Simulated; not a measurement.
# NO on Ta(100): change of the work function, part 3 of 5

How does NO on the top site change the work function of Ta(100) as the layer fills?

Plane-wave DFT, PBE, built-in PAW (the session's first sound run).

So far, work function, upper face (eV): step 2 (the clean slab) 3.77; step 3 (22 atoms, coverage 0.25 ML, cell 2x2) 4.95.

### 4. The covered slab, k-mesh 5×5×1, coverage 0.5 ML

System of this step: NO/Ta(100). The cell holds 24 atoms: 20 Ta, 2 N and 2 O. Its edges and angles: a = 6.620 Å, b = 6.620 Å, c = 28.045 Å, α = 90.0°, β = 90.0°, γ = 90.0°. Vacuum lies along c.

Another coverage, to see how the dipoles act on each other as their distance changes.

File input.yaml:

```yaml
crystal:
  lattice:
    - [6.62, 0.0, 0.0]
    - [0.0, 6.62, 0.0]
    - [0.0, 0.0, 28.0452521288]
  atoms:
    - { symbol: Ta, position: [0.0, 0.0, 0.3209099337] }
    - { symbol: Ta, position: [0.25, 0.25, 0.3799217048] }
    - { symbol: Ta, position: [0.0, 0.0, 0.4394030575] }
    - { symbol: Ta, position: [0.25, 0.25, 0.4996367832] }
    - { symbol: Ta, position: [0.0, 0.0, 0.5510826595] }
    - { symbol: Ta, position: [0.0, 0.5, 0.3209099337] }
    - { symbol: Ta, position: [0.25, 0.75, 0.3799217048] }
    - { symbol: Ta, position: [0.0, 0.5, 0.4394030575] }
    - { symbol: Ta, position: [0.25, 0.75, 0.4996367832] }
    - { symbol: Ta, position: [0.0, 0.5, 0.5510826595] }
    - { symbol: Ta, position: [0.5, 0.0, 0.3209099337] }
    - { symbol: Ta, position: [0.75, 0.25, 0.3799217048] }
    - { symbol: Ta, position: [0.5, 0.0, 0.4394030575] }
    - { symbol: Ta, position: [0.75, 0.25, 0.4996367832] }
    - { symbol: Ta, position: [0.5, 0.0, 0.5510826595] }
    - { symbol: Ta, position: [0.5, 0.5, 0.3209099337] }
    - { symbol: Ta, position: [0.75, 0.75, 0.3799217048] }
    - { symbol: Ta, position: [0.5, 0.5, 0.4394030575] }
    - { symbol: Ta, position: [0.75, 0.75, 0.4996367832] }
    - { symbol: Ta, position: [0.5, 0.5, 0.5510826595] }
    - { symbol: "N", position: [0.0, 0.0, 0.6370152084] }
    - { symbol: "N", position: [0.5, 0.5, 0.6370152084] }
    - { symbol: O, position: [0.0, 0.0, 0.6790900663] }
    - { symbol: O, position: [0.5, 0.5, 0.6790900663] }
kpoints:
  mp_grid: { grid: [5, 5, 1] }
hamiltonian:
  xc: pbe
scf:
  occupations: { method: fermi_dirac, width: 0.1 }
  convergence: { dr2_threshold: 1.0e-08 }
efield:
  axis: 3
  dipole_correction: true
  ramp_position: 0.97
  ramp_width: 0.06
relax:
  f_tol: 0.02
  max_steps: 60
  constraints: [{ sites: [0, 1, 5, 6, 10, 11, 15, 16] }]
output:
  bader: true
  dos: { projected: true, e_range: [-8, 4] }
  write_potential: true
  write_density: true
  volumetric_format: npy
```

Run with:

```bash
> dft run input.yaml --threads 4 --pin off --max-ram 12288MiB --backend cpu --events-out ev --progress --plain --runs-dir out
```

Numbers of over 12 decimals in the logs are rounded to 6 here.

What it wrote:

```text
[...]
Crystal: 24 atoms, lattice volume = 1229.066 Å³
Basis set: ecut = 420 eV, 23989 PW (Γ), exchange–correlation on 90×90×384 points (8 copies of the dense FFT grid, shifted against one another)
Bands: 170, of which v1, the nominal top of the filled ones, is band 141 counted from 1 (140 counted from 0)
Symmetry: 16 space group operations
[...]
k-points: 6 of 25
[...]
SCF iter   1: F=—  HF=-200530.196817 eV  |F-HF|=—  |Δ(HF+E_count)|=         —  Δρ=8.32e-3  dr2=8.70e0  ethr=1.77e-3  p=-0.271 e·Å  D=-3.98e-2 V/Å  ΔV_dip=1.12 eV  dr2_dipole=2.20e-1  V_vac-E_F(+/−)=5.20/4.09 eV  ⟨swp⟩=11.2  Hψ=4753  notcnv=0
[...]
SCF iter  12: F=-200529.864387 eV  HF=-200529.864387 eV  |F-HF|=2.79e-9  |Δ(HF+E_count)|=   2.04e-8  Δρ=1.69e-7  dr2=1.91e-9  ethr=3.55e-12  p=-0.207 e·Å  D=-3.04e-2 V/Å  ΔV_dip=0.85 eV  dr2_dipole=3.72e-10  V_vac-E_F(+/−)=4.84/3.98 eV  ⟨swp⟩=12.0  Hψ=6779  notcnv=0
SCF 1 converged in 12 iterations: F = -200529.864387 eV  dr2 = 1.91e-9
[...]
relax step   1: F+E_penalty+E_count = -200529.86438737 eV  Δ(F+E_penalty+E_count) = +0.000e0 eV  max|allowed force component| = 2.945e0 eV/Å  Δτ_max = 0.0000 Å  (12 SCF iters, accepted)
[...]
SCF iter   1: F=—  HF=-200532.345745 eV  |F-HF|=—  |Δ(HF+E_count)|=         —  Δρ=2.03e-2  dr2=2.67e1  ethr=3.10e-3  p=-0.207 e·Å  D=-3.04e-2 V/Å  ΔV_dip=0.85 eV  dr2_dipole=8.01e0  V_vac-E_F(+/−)=4.88/4.03 eV  ⟨swp⟩=6.3  Hψ=2872  notcnv=0
[...]
SCF iter  12: F=-200531.384488 eV  HF=-200531.384488 eV  |F-HF|=1.91e-8  |Δ(HF+E_count)|=   1.98e-9  Δρ=1.98e-7  dr2=1.39e-9  ethr=3.55e-12  p=-0.318 e·Å  D=-4.68e-2 V/Å  ΔV_dip=1.31 eV  dr2_dipole=8.29e-11  V_vac-E_F(+/−)=5.29/3.98 eV  ⟨swp⟩=10.8  Hψ=6950  notcnv=0
SCF 2 converged in 12 iterations: F = -200531.384488 eV  dr2 = 1.39e-9
relax step   2: F+E_penalty+E_count = -200531.38448758 eV  Δ(F+E_penalty+E_count) = -1.520e0 eV  max|allowed force component| = 2.359e0 eV/Å  Δτ_max = 0.1968 Å  (12 SCF iters, accepted)
SCF iter   1: F=—  HF=-200532.912666 eV  |F-HF|=—  |Δ(HF+E_count)|=         —  Δρ=2.51e-2  dr2=3.45e1  ethr=3.10e-3  p=-0.318 e·Å  D=-4.68e-2 V/Å  ΔV_dip=1.31 eV  dr2_dipole=1.07e1  V_vac-E_F(+/−)=5.35/4.04 eV  ⟨swp⟩=7.2  Hψ=3427  notcnv=0
[...]
SCF iter  12: F=-200531.050252 eV  HF=-200531.050252 eV  |F-HF|=1.71e-8  |Δ(HF+E_count)|=   1.81e-7  Δρ=4.73e-7  dr2=5.13e-9  ethr=3.55e-12  p=-0.502 e·Å  D=-7.39e-2 V/Å  ΔV_dip=2.07 eV  dr2_dipole=5.73e-10  V_vac-E_F(+/−)=6.06/3.98 eV  ⟨swp⟩=11.3  Hψ=7765  notcnv=0
SCF 3 converged in 12 iterations: F = -200531.050252 eV  dr2 = 5.13e-9
[...]
relax step   3: F+E_penalty+E_count = -200531.05025178 eV  Δ(F+E_penalty+E_count) = +3.342e-1 eV  max|allowed force component| = 5.826e0 eV/Å  Δτ_max = 0.1949 Å  (12 SCF iters, rejected (line search))
[...]
relax step   4: F+E_penalty+E_count = -200531.85336846 eV  Δ(F+E_penalty+E_count) = -4.689e-1 eV  max|allowed force component| = 5.306e-1 eV/Å  Δτ_max = 0.0947 Å  (12 SCF iters, accepted)
[...]
relax step   5: F+E_penalty+E_count = -200531.92907955 eV  Δ(F+E_penalty+E_count) = -7.571e-2 eV  max|allowed force component| = 1.197e-1 eV/Å  Δτ_max = 0.0973 Å  (10 SCF iters, accepted)
[...]
relax step   6: F+E_penalty+E_count = -200531.93164966 eV  Δ(F+E_penalty+E_count) = -2.570e-3 eV  max|allowed force component| = 6.193e-2 eV/Å  Δτ_max = 0.0443 Å  (10 SCF iters, accepted)
SCF iter   1: F=—  HF=-200531.939147 eV  |F-HF|=—  |Δ(HF+E_count)|=         —  Δρ=1.46e-3  dr2=1.29e-1  ethr=4.06e-4  p=-0.392 e·Å  D=-5.78e-2 V/Å  ΔV_dip=1.62 eV  dr2_dipole=1.65e-2  V_vac-E_F(+/−)=5.59/3.97 eV  ⟨swp⟩=2.3  Hψ=1785  notcnv=0
[...]
SCF iter   9: F=-200531.934154 eV  HF=-200531.934154 eV  |F-HF|=1.66e-8  |Δ(HF+E_count)|=   4.03e-7  Δρ=3.97e-7  dr2=2.88e-9  ethr=3.55e-12  p=-0.391 e·Å  D=-5.76e-2 V/Å  ΔV_dip=1.62 eV  dr2_dipole=2.12e-11  V_vac-E_F(+/−)=5.59/3.98 eV  ⟨swp⟩=12.5  Hψ=8134  notcnv=0
SCF 7 converged in 9 iterations: F = -200531.934154 eV  dr2 = 2.88e-9
relax step   7: F+E_penalty+E_count = -200531.93415437 eV  Δ(F+E_penalty+E_count) = -2.505e-3 eV  max|allowed force component| = 2.281e-3 eV/Å  Δτ_max = 0.0148 Å  (9 SCF iters, accepted)
[...]
SCF converged after 9 iterations
Free energy (F): -200531.934154 eV
[...]
Internal energy: -200531.066280 eV  (E = F + TS)
E sigma→0 (E₀):  -200531.500217 eV
Entropy (-TS):   -0.867874 eV (-36.161 meV/atom)
Fermi energy:    2.582639 eV
Dipole field:    D = -0.057599 V/Å  (p = -0.391229 e·Å, saw-weighted, corrected)
Work function:   Φ+ = 5.5917 eV   Φ− = 3.9764 eV
[...]
--- Forces (eV/Å), atoms counted from 1 ---
  atom   1  Ta     0.00000000     0.00000000     1.36429885
  atom   2  Ta    -0.00000000     0.00000000    -1.34467493
  atom   3  Ta     0.00000000    -0.00000000     0.00171941
  atom   4  Ta     0.00000000    -0.00000000     0.00150447
  atom   5  Ta     0.00000000     0.00000000     0.00042065
  atom   6  Ta     0.00000000     0.00000000     1.31366619
  atom   7  Ta    -0.00000000     0.00000000    -1.34467493
  atom   8  Ta     0.00000000    -0.00000000     0.00176175
  atom   9  Ta    -0.00000000     0.00000000     0.00150447
  atom  10  Ta     0.00000000    -0.00000000     0.00212491
  atom  11  Ta     0.00000000     0.00000000     1.31366619
  atom  12  Ta    -0.00000000     0.00000000    -1.34467493
  atom  13  Ta     0.00000000    -0.00000000     0.00176175
  atom  14  Ta    -0.00000000    -0.00000000     0.00150447
  atom  15  Ta     0.00000000    -0.00000000     0.00212491
  atom  16  Ta     0.00000000     0.00000000     1.36429885
  atom  17  Ta    -0.00000000     0.00000000    -1.34467493
  atom  18  Ta     0.00000000    -0.00000000     0.00171941
  atom  19  Ta     0.00000000    -0.00000000     0.00150447
  atom  20  Ta     0.00000000     0.00000000     0.00042065
  atom  21  N      0.00000000     0.00000000     0.00228092
  atom  22  N      0.00000000     0.00000000     0.00228092
  atom  23  O      0.00000000    -0.00000000     0.00007937
  atom  24  O      0.00000000    -0.00000000     0.00007937
  max |Σ_I F_I| component: 2.23e-5 eV/Å
--- Band table (eV; the first three rows and the last of 6) ---
  k-point 0: bands = [... 137 lower, 2.6209, 2.8224, 2.8224, 2.9146, 2.9146, 3.0651, 3.0651, 3.3147, ... 25 higher]
  k-point 1: bands = [... 137 lower, 2.6402, 2.6453, 2.7383, 2.8567, 2.8656, 2.8823, 2.8985, 2.9574, ... 25 higher]
  k-point 2: bands = [... 137 lower, 2.3348, 2.4062, 2.4354, 2.5962, 2.6707, 2.6907, 2.6928, 2.8734, ... 25 higher]
  k-point 5: bands = [... 137 lower, 1.8546, 1.9454, 1.9611, 2.0837, 2.2455, 2.2559, 2.4425, 2.6680, ... 25 higher]
--- Relaxed structure (7 steps of the walk, 6 accepted, 0 SCFs on fresh bases) ---
  F+E_penalty+E_count = -200531.93415437 eV   max|allowed force component| = 2.281e-3 eV/Å
  atoms:
    - { symbol: Ta, position: [0.0, 0.0, 0.320910] }
    - { symbol: Ta, position: [0.25, 0.25, 0.379922] }
    - { symbol: Ta, position: [-1.0077913470479427e-18, 0, 0.438179] }
    - { symbol: Ta, position: [0.25, 0.25, 0.499794] }
    - { symbol: Ta, position: [4.6872418332057434e-18, 0, 0.556777] }
    - { symbol: Ta, position: [0.0, 0.5, 0.320910] }
    - { symbol: Ta, position: [0.25, 0.750000, 0.379922] }
    - { symbol: Ta, position: [3.594576251808166e-19, 0.5, 0.439840] }
    - { symbol: Ta, position: [0.25, 0.750000, 0.499794] }
    - { symbol: Ta, position: [2.3021334111102947e-18, 0.5, 0.553880] }
    - { symbol: Ta, position: [0.5, 0.0, 0.320910] }
    - { symbol: Ta, position: [0.750000, 0.25, 0.379922] }
    - { symbol: Ta, position: [0.5, 0, 0.439840] }
    - { symbol: Ta, position: [0.750000, 0.25, 0.499794] }
    - { symbol: Ta, position: [0.5, 0, 0.553880] }
    - { symbol: Ta, position: [0.5, 0.5, 0.320910] }
    - { symbol: Ta, position: [0.750000, 0.750000, 0.379922] }
    - { symbol: Ta, position: [0.5, 0.5, 0.438179] }
    - { symbol: Ta, position: [0.750000, 0.750000, 0.499794] }
    - { symbol: Ta, position: [0.5, 0.5, 0.556777] }
    - { symbol: N, position: [-9.395541038824872e-18, 0, 0.625600] }
    - { symbol: N, position: [0.5, 0.5, 0.625600] }
    - { symbol: O, position: [-9.08305360353009e-18, 0, 0.668055] }
    - { symbol: O, position: [0.5, 0.5, 0.668055] }
--- Bader charges: 24 sites ---
  site symbol  charge [e]  shift [e]
     0     Ta     -0.1171     0.0000
     1     Ta      0.0596     0.0000
     2     Ta      0.0513     0.0000
     3     Ta      0.0073     0.0000
     4     Ta      0.5336     0.0020
     5     Ta     -0.1320     0.0000
     6     Ta      0.0596     0.0000
     7     Ta      0.1478     0.0000
     8     Ta      0.0073     0.0000
     9     Ta     -0.0021     0.0000
    10     Ta     -0.1320     0.0000
    11     Ta      0.0596     0.0000
    12     Ta      0.1478     0.0000
    13     Ta      0.0073     0.0000
    14     Ta     -0.0021     0.0000
    15     Ta     -0.1172     0.0000
    16     Ta      0.0596     0.0000
    17     Ta      0.0512     0.0000
    18     Ta      0.0073     0.0000
    19     Ta      0.5337     0.0020
    20      N     -0.2430     0.0032
    21      N     -0.2430     0.0032
    22      O     -0.3722     0.0011
    23      O     -0.3722     0.0011
  estimated error of the sums over rays = 7.7e-4 e
```

It took 6.4 min on 4 threads of Intel Xeon Platinum 8375C at 2.90GHz (Ice Lake), shared host; peak memory 4.4 GiB; 25 min of CPU time.

Step by step:

```csv
step,energy less that of the first step (eV),largest force component (eV/Å)
1,0.0000,2.9455
2,-1.5201,2.3590
3,-1.1859,5.8264
4,-1.9890,0.5306
5,-2.0647,0.1197
6,-2.0673,0.0619
7,-2.0698,0.0023
```

Relaxation step 3 was tried and not accepted.

Forces are held to the 16 operations that the run works with; a distortion that breaks them can't arise in this run.

The atoms that moved most (Å):

```csv
atom,dx,dy,dz,length
N21,0.000,0.000,-0.320,0.320
N22,0.000,0.000,-0.320,0.320
O23,0.000,0.000,-0.309,0.309
O24,0.000,0.000,-0.309,0.309
Ta5,0.000,0.000,0.160,0.160
Ta20,0.000,0.000,0.160,0.160
Ta15,0.000,0.000,0.078,0.078
Ta10,0.000,0.000,0.078,0.078
```

Final coordinates:

```xyz
24
Lattice="6.6200 0.0000 0.0000 0.0000 6.6200 0.0000 0.0000 0.0000 28.0453" Properties=species:S:1:pos:R:3
Ta    0.0000    0.0000    9.0000
Ta    1.6550    1.6550   10.6550
Ta    0.0000    0.0000   12.2888
Ta    1.6550    1.6550   14.0168
Ta    0.0000    0.0000   15.6150
Ta    0.0000    3.3100    9.0000
Ta    1.6550    4.9650   10.6550
Ta    0.0000    3.3100   12.3354
Ta    1.6550    4.9650   14.0168
Ta    0.0000    3.3100   15.5337
Ta    3.3100    0.0000    9.0000
Ta    4.9650    1.6550   10.6550
Ta    3.3100    0.0000   12.3354
Ta    4.9650    1.6550   14.0168
Ta    3.3100    0.0000   15.5337
Ta    3.3100    3.3100    9.0000
Ta    4.9650    4.9650   10.6550
Ta    3.3100    3.3100   12.2888
Ta    4.9650    4.9650   14.0168
Ta    3.3100    3.3100   15.6150
N     0.0000    0.0000   17.5451
N     3.3100    3.3100   17.5451
O     0.0000    0.0000   18.7358
O     3.3100    3.3100   18.7358
```

Numbers from this step:

| Quantity | Value |
| --- | --- |
| energy at zero smearing | -200531.5002 eV |
| work function, upper face | 5.592 eV |
| work function, lower face | 3.976 eV |
| dipole along the normal | -0.3912 e·Å |
| step between the vacuum levels | 1.615 eV |

The density of states has structure finer than the step of the table below, so its rows give means over 0.25 eV, whole bins alone (the curve runs from -8 to 1.98 eV). Peaks (eV: height): -7.430: 113, -6.680: 91.4, -2.740: 44.7, -1.590: 57.1, -1.200: 49.9, -1.110: 49.5, 0.390: 71.0.

Density of states against energy, zero at the Fermi level; means over each step:

```csv
energy (eV),density of states (states/eV a cell)
-7.75,0.208
-7.50,21.4
-7.25,0.421
-7.00,2.31
-6.75,36.6
-6.50,3.62
-6.25,1.13
-6.00,0.769
-5.75,3.40
-5.50,3.65
-5.25,3.95
-5.00,4.43
-4.75,4.71
-4.50,6.69
-4.25,4.73
-4.00,12.2
-3.75,15.2
-3.50,14.3
-3.25,17.6
-3.00,20.7
-2.75,23.0
-2.50,17.5
-2.25,13.0
-2.00,14.9
-1.75,18.8
-1.50,29.7
-1.25,38.8
-1.00,32.7
-0.75,24.4
-0.50,28.7
-0.25,32.7
0.00,24.3
0.25,26.3
0.50,31.3
0.75,24.7
1.00,18.0
1.25,12.5
1.50,16.8
1.75,14.2
```

Projected DOS per atom over height of the atomic layer and energy from the Fermi level. Layers: Ta4 Ta4 Ta4 Ta4 Ta4 N2 O2 from below.

Values in states/eV, 22 rows by 7 columns, each cell a mean:
```
1.6 0.6 0.8 0.5 1.0 0.1 0.1
1.1 0.3 0.5 0.3 0.9 0.1 0.1
1.7 0.6 0.4 0.5 1.4 0.2 0.1
2.7 0.9 0.7 0.7 1.0 0.3 0.3
1.2 0.8 0.8 1.1 1.4 0.9 1.0
1.5 1.0 1.3 1.2 1.3 0.5 0.7
1.8 1.3 1.7 1.3 1.5 0.2 0.5
1.5 1.6 1.7 1.6 1.6 0.1 0.3
1.0 1.0 0.4 0.9 0.8 0.0 0.1
0.7 0.9 0.7 1.1 0.7 0.0 0.0
0.9 1.0 1.0 1.1 1.2 0.0 0.0
0.9 1.0 0.9 0.8 0.6 0.0 0.0
0.7 0.9 1.0 0.8 0.5 0.0 0.0
0.3 0.5 0.6 0.4 0.3 0.0 0.0
0.2 0.4 0.3 0.4 0.2 0.0 0.0
0.2 0.2 0.2 0.2 0.1 0.0 0.0
0.2 0.2 0.2 0.2 0.1 0.0 0.0
0.0 0.1 0.1 0.1 0.0 0.0 0.0
0.1 0.1 0.2 0.1 0.0 0.7 0.7
0.0 0.1 0.1 0.1 0.1 3.4 3.8
0.0 0.0 0.0 0.0 0.3 1.1 2.1
0.0 0.0 0.0 0.0 0.0 0.1 0.2
```
Columns: height of the atomic layer (Å) from 9 to 18.7 (not evenly spaced); rows upwards: energy from the Fermi level (eV) from -7.96 to 1.95.

The relaxation took 7 steps and lowered the energy by 2.1 eV; the largest force on the free atoms ends at 0.0023 eV/Å.

The covered face has 5.59 eV, +1.83 eV against the clean one; the bare back face has moved by +0.01 eV, a measure of how thin the slab is.

### 5. Adsorbate added, k-mesh 9×9×1, coverage 1 ML

System of this step: NO/Ta(100). The cell holds 7 atoms: 5 Ta, 1 N and 1 O. Cell: a = 3.310 Å, b = 3.310 Å, c = 28.045 Å, α = 90.0°, β = 90.0°, γ = 90.0°. Vacuum lies along c.

Another coverage, to see how the dipoles act on each other as their distance changes.

input.yaml, the sections that differ from step 4:

```yaml
crystal:
  lattice:
    - [3.31, 0.0, 0.0]
    - [0.0, 3.31, 0.0]
    - [0.0, 0.0, 28.0452521288]
  atoms:
    - { symbol: Ta, position: [0.0, 0.0, 0.3209099337] }
    - { symbol: Ta, position: [0.5, 0.5, 0.3799217048] }
    - { symbol: Ta, position: [0.0, 0.0, 0.4394030575] }
    - { symbol: Ta, position: [0.5, 0.5, 0.4996367832] }
    - { symbol: Ta, position: [0.0, 0.0, 0.5510826595] }
    - { symbol: "N", position: [0.0, 0.0, 0.6370152084] }
    - { symbol: O, position: [0.0, 0.0, 0.6790900663] }
kpoints:
  mp_grid: { grid: [9, 9, 1] }
relax:
  f_tol: 0.02
  max_steps: 60
  constraints: [{ sites: [0, 1] }]
output:
  bader: true
  write_potential: true
  write_density: true
  volumetric_format: npy
# hamiltonian, scf, efield: as in step 4
```

What it wrote:

```text
[...]
Crystal: 7 atoms, lattice volume = 307.267 Å³
Basis set: ecut = 420 eV, 6085 PW (Γ), exchange–correlation on 48×48×384 points (8 copies of the dense FFT grid, shifted against one another)
Bands: 46, of which v1, the nominal top of the filled ones, is band 38 counted from 1 (37 counted from 0)
Symmetry: 8 space group operations
[...]
- { symbol: O, position: [-1.4553486850188622e-17, 0.0, 0.670249] }
--- Bader charges: 7 sites ---
  site symbol  charge [e]  shift [e]
     0     Ta     -0.1261     0.0000
     1     Ta      0.0655     0.0000
     2     Ta      0.0561     0.0000
     3     Ta     -0.0449     0.0000
     4     Ta      0.5175     0.0018
     5      N     -0.1406     0.0055
     6      O     -0.3275     0.0037
  estimated error of the sums over rays = 5.0e-4 e
[key lines of the parts left out:]
SCF converged after 8 iterations
Free energy (F): -50608.118799 eV
Fermi energy:    2.661082 eV
Dipole field:    D = -0.076696 V/Å  (p = -0.130234 e·Å, saw-weighted, corrected)
Work function:   Φ+ = 6.1265 eV   Φ− = 3.9757 eV
```

It took 65 s on 4 threads; peak memory 0.76 GiB; 4.2 min of CPU time.

Step by step:

```csv
step,energy less that of the first step (eV),largest force component (eV/Å)
1,0.0000,2.8357
2,-0.6671,1.8487
3,-0.5640,4.7902
4,-0.8967,0.2222
5,-0.9034,0.1315
6,-0.9045,0.0339
7,-0.9045,0.0024
```

Relaxation step 3 was tried and not accepted.

Forces are held to the 8 operations that the run works with; a distortion that breaks them can't arise in this run.

The atoms that moved most (Å):

```csv
atom,dx,dy,dz,length
O7,0.000,0.000,-0.248,0.248
N6,0.000,0.000,-0.246,0.246
Ta5,0.000,0.000,0.223,0.223
Ta3,0.000,0.000,-0.018,0.018
```

Final coordinates:

```cif
data_structure
_symmetry_space_group_name_H-M 'P 1'
_symmetry_Int_Tables_number 1
_cell_length_a 3.3100
_cell_length_b 3.3100
_cell_length_c 28.0453
_cell_angle_alpha 90.000
_cell_angle_beta 90.000
_cell_angle_gamma 90.000
_cell_volume 307.27
loop_
_atom_site_label
_atom_site_type_symbol
_atom_site_fract_x
_atom_site_fract_y
_atom_site_fract_z
_atom_site_occupancy
Ta1 Ta 0.00000 0.00000 0.32091 1
Ta2 Ta 0.50000 0.50000 0.37992 1
Ta3 Ta 0.00000 0.00000 0.43878 1
Ta4 Ta 0.50000 0.50000 0.49979 1
Ta5 Ta 0.00000 0.00000 0.55902 1
N6 N 0.00000 0.00000 0.62823 1
O7 O 0.00000 0.00000 0.67025 1
```

Running mean over 1.655 Å of the planar mean; the ramp of the sawtooth is left out. Table of electron's electrostatic potential energy less the Fermi level by z:

```csv
z (Å),electron's electrostatic potential energy less the Fermi level (eV)
4,3.97
5,3.96
6,3.85
7,2.99
8,-2.61
9,-9.79
10,-10.2
11,-10.1
12,-10.1
13,-9.55
14,-9.84
15,-10.1
16,-7.76
17,-1.37
18,-1.20
19,1.59
20,5.45
21,6.12
22,6.13
23,6.13
24,6.13
```

The relaxation took 7 steps and lowered the energy by 0.90 eV; the largest force on the free atoms ends at 0.0024 eV/Å.

The covered face has 6.13 eV, +2.36 eV against the clean one; the bare back face has moved by +0.01 eV, a measure of how thin the slab is.

### 6. Work function against coverage

This step: plane-wave DFT, PBE, built-in PAW; work function against coverage.

The runs are now put side by side.

This step gave:

| Quantity | Value |
| --- | --- |
| work function of the clean face | 3.765 eV |
| largest change of the work function | 2.361 eV |

Work function of the covered face against coverage:

```csv
coverage (adsorbates/nm²),work function of the covered face (eV)
0.00,3.77
2.28,4.95
4.56,5.59
9.13,6.13
```

The dipole per adsorbate comes from the change of the cell's dipole. Coverage, by row:

```csv
coverage (1/nm²),coverage (ML),work function (eV),change (eV),"dipole per adsorbate, positive end outwards (debye)",mean height of the added atoms over the highest substrate atom (Å)
2.282,0.25,4.949,1.184,-1.362,2.515
4.564,0.5,5.592,1.826,-1.055,2.525
9.127,1,6.127,2.361,-0.683,2.53
```

(Part 3 of 5 ends here.)

[Logs are printed without paths, hosts, clocks, repeated set-up lines and the standing remarks that a program may print on its own settings, such as how far it seeks lower states.]

[Hosts, paths, dates, database ids (printed as entryN), source tags and the programs' standing remarks are cut or masked in the printed files.]

[Maps of the electrostatic potential energy from the program leave out the sawtooth potential of an applied field or a dipole correction, so their vacuum need not be flat; planar profiles and work functions include it.]

[The density of states shown here was stored with 400 of the rows of the run's finer table, so its peaks can read low, often by over a quarter, or be missed, and its means over a window can be off by a tenth or more.]
